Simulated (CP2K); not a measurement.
# Inner-shell spectrum of p-benzoquinone, part 3 of 3

Where do the core excitations of p-benzoquinone lie (C K edge), and which settings decide that?

CP2K 2026.2; core excitations of p-benzoquinone by linear-response TDDFT with core-valence separation.

So far. Step 6 (GW2X on another functional, C K edge): Against PBEh(45%) in aug-cc-pVDZ, the leading lines move by +7.78 eV (C2, to 289.10) and +7.22 eV (C3, to 287.25). The next line of C2 over the strength cut lies 3.61 eV higher, against 4.38. Step 7 (Another basis, C K edge): Against PBEh(45%) in aug-cc-pVDZ, the leading lines move by -0.01 eV (C2, to 281.31) and -0.04 eV (C3, to 279.99). The next line of C2 over the strength cut lies 4.51 eV higher, against 4.38.

### 8. Full TDDFT, C K edge

Level of this step: core excitations by linear-response TDDFT with core-valence separation, all-electron GAPW, PBEh(45%) (CP2K).

Changed: the Tamm–Dancoff approximation dropped. The orbitals of the earlier run with this functional and basis are copied in, so most of the SCF is skipped.

File run.inp:

```
&GLOBAL
  PROJECT mol
  RUN_TYPE ENERGY
  PRINT_LEVEL LOW
  PREFERRED_DIAG_LIBRARY SCALAPACK
&END GLOBAL
&FORCE_EVAL
  &DFT
    BASIS_SET_FILE_NAME EMSL_BASIS_SETS
    POTENTIAL_FILE_NAME POTENTIAL
    AUTO_BASIS RI_XAS MEDIUM
    CHARGE 0
    &MGRID
      CUTOFF 300
      REL_CUTOFF 50
      NGRIDS 5
    &END MGRID
    &QS
      METHOD GAPW
    &END QS
    &POISSON
      PERIODIC NONE
      PSOLVER WAVELET
    &END POISSON
    &SCF
      SCF_GUESS RESTART
      EPS_SCF 1.0E-07
      MAX_SCF 60
    &END SCF
    &XC
      &XC_FUNCTIONAL
        &HYB_GGA_XC_PBEH
          _BETA 0.45
        &END HYB_GGA_XC_PBEH
      &END XC_FUNCTIONAL
      &HF
        FRACTION 0.45
        &MEMORY
          MAX_MEMORY 6000
        &END MEMORY
      &END HF
    &END XC
    &XAS_TDP
      &DONOR_STATES
        DEFINE_EXCITED BY_INDEX
        ATOM_LIST 2 3
        STATE_TYPES 1s 1s
        N_SEARCH 8
        LOCALIZE
      &END DONOR_STATES
      TAMM_DANCOFF F
      N_EXCITED 30
      GRID C 150 200
      &KERNEL
        RI_REGION 3
        &XC_FUNCTIONAL
          &HYB_GGA_XC_PBEH
            _BETA 0.45
          &END HYB_GGA_XC_PBEH
        &END XC_FUNCTIONAL
        &EXACT_EXCHANGE
          FRACTION 0.45
        &END EXACT_EXCHANGE
      &END KERNEL
    &END XAS_TDP
    &LOCALIZE
    &END LOCALIZE
  &END DFT
  &SUBSYS
    &CELL
      ABC 14 14 14
      PERIODIC NONE
    &END CELL
    &TOPOLOGY
      &CENTER_COORDINATES
      &END CENTER_COORDINATES
    &END TOPOLOGY
    &COORD
      O     2.622633    0.540618   -0.000964
      C     1.411303    0.287718   -0.007591
      C     0.406344    1.374532    0.042989
      C    -0.914267    1.106786    0.059883
      C    -1.411303   -0.287718    0.007591
      O    -2.622633   -0.540618    0.000964
      C    -0.406344   -1.374532   -0.042989
      C     0.914267   -1.106786   -0.059883
      H     0.805064    2.389153    0.071655
      H    -1.673432    1.888555    0.104755
      H    -0.805064   -2.389153   -0.071655
      H     1.673432   -1.888555   -0.104755
    &END COORD
    &KIND O
      BASIS_SET aug-cc-pVDZ
      POTENTIAL ALL
    &END KIND
    &KIND C
      BASIS_SET aug-cc-pVDZ
      POTENTIAL ALL
    &END KIND
    &KIND H
      BASIS_SET aug-cc-pVDZ
      POTENTIAL ALL
    &END KIND
  &END SUBSYS
&END FORCE_EVAL
```

Run with:

```sh
> OMP_NUM_THREADS=4 cp2k.psmp -i run.inp -o run.out
```

Numbers of over 12 decimals in the logs are rounded to 6 here.

Log:

```text
 [... SCF ...]
 Total energy:                                              -381.085866
 [...]
  # Start of calculations for donor state of type 1s for atom   2 of kind C
    The following localized MO(s) have been associated with the donor state(s)
    based on the overlap with the components of a minimal STO basis:
                                             Spin   MO index     overlap(sum)
                                                1          3          0.98867
[...]
Mulliken population analysis retricted to the associated MO(s) yields:
                                                  Spin  MO index     charge
                                                     1         8      0.978
    Calculations done:
    First singlet XAS excitation energy (eV):                280.033231
  !===========================================================================!
  !     End of TDDFPT driven X-rays absorption spectroscopy calculations      !
  !===========================================================================!
 ENERGY| Total FORCE_EVAL ( QS ) energy [hartree]           -381.085866
```

Elapsed: 23 s, on 4 threads of Arm Neoverse V1, shared host; peak memory 2.9 GiB.

Against PBEh(45%) in aug-cc-pVDZ, the leading lines stay where they were.

### 9. Another input, C K edge

In this try the input is made faulty on purpose, to show what that does.

File run.inp:

```
&GLOBAL
  PROJECT mol
  RUN_TYPE ENERGY
  PRINT_LEVEL LOW
  PREFERRED_DIAG_LIBRARY SCALAPACK
&END GLOBAL
&FORCE_EVAL
  &DFT
    BASIS_SET_FILE_NAME EMSL_BASIS_SETS
    POTENTIAL_FILE_NAME POTENTIAL
    AUTO_BASIS RI_XAS MEDIUM
    CHARGE 0
    &MGRID
      CUTOFF 300
      REL_CUTOFF 50
      NGRIDS 5
    &END MGRID
    &QS
      METHOD GAPW
    &END QS
    &POISSON
      PERIODIC NONE
      PSOLVER WAVELET
    &END POISSON
    &SCF
      SCF_GUESS RESTART
      EPS_SCF 1.0E-07
      MAX_SCF 60
    &END SCF
    &XC
      &XC_FUNCTIONAL
        &HYB_GGA_XC_PBEH
          _BETA 0.45
        &END HYB_GGA_XC_PBEH
      &END XC_FUNCTIONAL
      &HF
        FRACTION 0.45
        &MEMORY
          MAX_MEMORY 6000
        &END MEMORY
      &END HF
    &END XC
    &XAS_TDP
      &DONOR_STATES
        DEFINE_EXCITED BY_INDEX
        ATOM_LIST 2 3
        STATE_TYPES 1s 1s
        N_SEARCH 8
      &END DONOR_STATES
      TAMM_DANCOFF T
      N_EXCITED 30
      GRID C 150 200
      &KERNEL
        RI_REGION 3
        &XC_FUNCTIONAL
          &HYB_GGA_XC_PBEH
            _BETA 0.45
          &END HYB_GGA_XC_PBEH
        &END XC_FUNCTIONAL
        &EXACT_EXCHANGE
          FRACTION 0.45
        &END EXACT_EXCHANGE
      &END KERNEL
    &END XAS_TDP
  &END DFT
  &SUBSYS
    &CELL
      ABC 14 14 14
      PERIODIC NONE
    &END CELL
    &TOPOLOGY
      &CENTER_COORDINATES
      &END CENTER_COORDINATES
    &END TOPOLOGY
    &COORD
      O     2.622633    0.540618   -0.000964
      C     1.411303    0.287718   -0.007591
      C     0.406344    1.374532    0.042989
      C    -0.914267    1.106786    0.059883
      C    -1.411303   -0.287718    0.007591
      O    -2.622633   -0.540618    0.000964
      C    -0.406344   -1.374532   -0.042989
      C     0.914267   -1.106786   -0.059883
      H     0.805064    2.389153    0.071655
      H    -1.673432    1.888555    0.104755
      H    -0.805064   -2.389153   -0.071655
      H     1.673432   -1.888555   -0.104755
    &END COORD
    &KIND O
      BASIS_SET aug-cc-pVDZ
      POTENTIAL ALL
    &END KIND
    &KIND C
      BASIS_SET aug-cc-pVDZ
      POTENTIAL ALL
    &END KIND
    &KIND H
      BASIS_SET aug-cc-pVDZ
      POTENTIAL ALL
    &END KIND
  &END SUBSYS
&END FORCE_EVAL
```

Log:

```text
 [... SCF ...]
 Total energy:                                              -381.085866
 [...]
  # Start of calculations for donor state of type 1s for atom   2 of kind C
    The following canonical MO(s) have been associated with the donor state(s)
    based on the overlap with the components of a minimal STO basis:
                                             Spin   MO index     overlap(sum)
                                                1          1          0.00290
[...]
Mulliken population analysis retricted to the associated MO(s) yields:
                                                  Spin  MO index     charge
                                                     1         7      0.271
    Calculations done:
    First singlet XAS excitation energy (eV):                283.281993
  !===========================================================================!
  !     End of TDDFPT driven X-rays absorption spectroscopy calculations      !
  !===========================================================================!
 ENERGY| Total FORCE_EVAL ( QS ) energy [hartree]           -381.085866
```

Wall time 23 s (4 threads); peak memory 2.9 GiB; 72 s of CPU time.

The input has a fault: the core orbitals of equivalent atoms are not localised. Against PBEh(45%) in aug-cc-pVDZ, the leading lines move by +249.22 eV (C2, to 530.54) and +6.00 eV (C3, to 286.03); the strength of C2's goes from 0.0472 to 0.0314. The next line of C2 over the strength cut lies 6.69 eV higher, against 4.38.

The donor orbital has only 0 % of its charge on the excited atom.

| atom | energy (eV) | states | strength, one atom |
| --- | --- | --- | --- |
| C2 (bonded to 2 C and O), 2 alike | 530.54 | 1 | 0.0314 |
|  | 537.23 | 2 | 0.0019 |
|  | 537.88 | 1 | 0.0046 |
|  | 538.88 | 1 | 0.0017 |
| C3 (bonded to 2 C and H), 4 alike | 286.03 | 1 | 0.0635 |
|  | 290.72 | 1 | 0.0082 |
|  | 290.96 | 1 | 0.0015 |

### 10. The C K edge level by level

| level | exact exchange (%) | C2 (eV) | C3 (eV) |
| --- | --- | --- | --- |
| PBE0 | 25 | 275.61 | 274.07 |
| PBEh(45%) | 45 | 281.32 | 280.03 |
| PBE0 + GW2X | 25 | 289.10 | 287.25 |
| PBEh(45%) + GW2X | 45 | 287.64 | 285.98 |

Leading lines.

### 11. Results

```
C 1s ionisation energy, PBEh(45%) + GW2X  : C2 295.63 and C3 293.32 eV
C K edge, leading lines, PBEh(45%) + GW2X : C2 287.64 eV and C3 285.98 eV
```

What this shows: With GW2X the ionisation energy of C2 follows the functional less (295.26 and 295.63 eV) than the term value does (6.16 and 7.99 eV). At the C K edge the leading line of C2 moves from 275.6 eV (PBE0) to 281.3 eV (PBEh(45%)); with GW2X it lies at 289.1 eV (PBE0) and 287.6 eV (PBEh(45%)). At PBEh(45%) + GW2X the leading lines run from C3 (bonded to 2 C and H) to C2 (bonded to 2 C and O) over 1.66 eV. Lines are vertical, at one geometry, with no vibrational structure. GW2X ionisation energies and lines can be off by 1 to 2 eV either way, and a good line position may hide errors that cancel. These values hold no scalar relativity, about 0.1 eV for C 1s. Rydberg lines, and the discretised continuum above threshold, depend on the basis and the box.

[Banner, clock and machine lines of the logs are left out without a mark of their own.]

[Logs are printed without paths, hosts, clocks, repeated set-up lines and the standing remarks that a program may print on its own settings, such as how far it seeks lower states.]

[Hosts, paths, dates, database ids (printed as entryN), source tags and the programs' standing remarks are cut or masked in the printed files.]
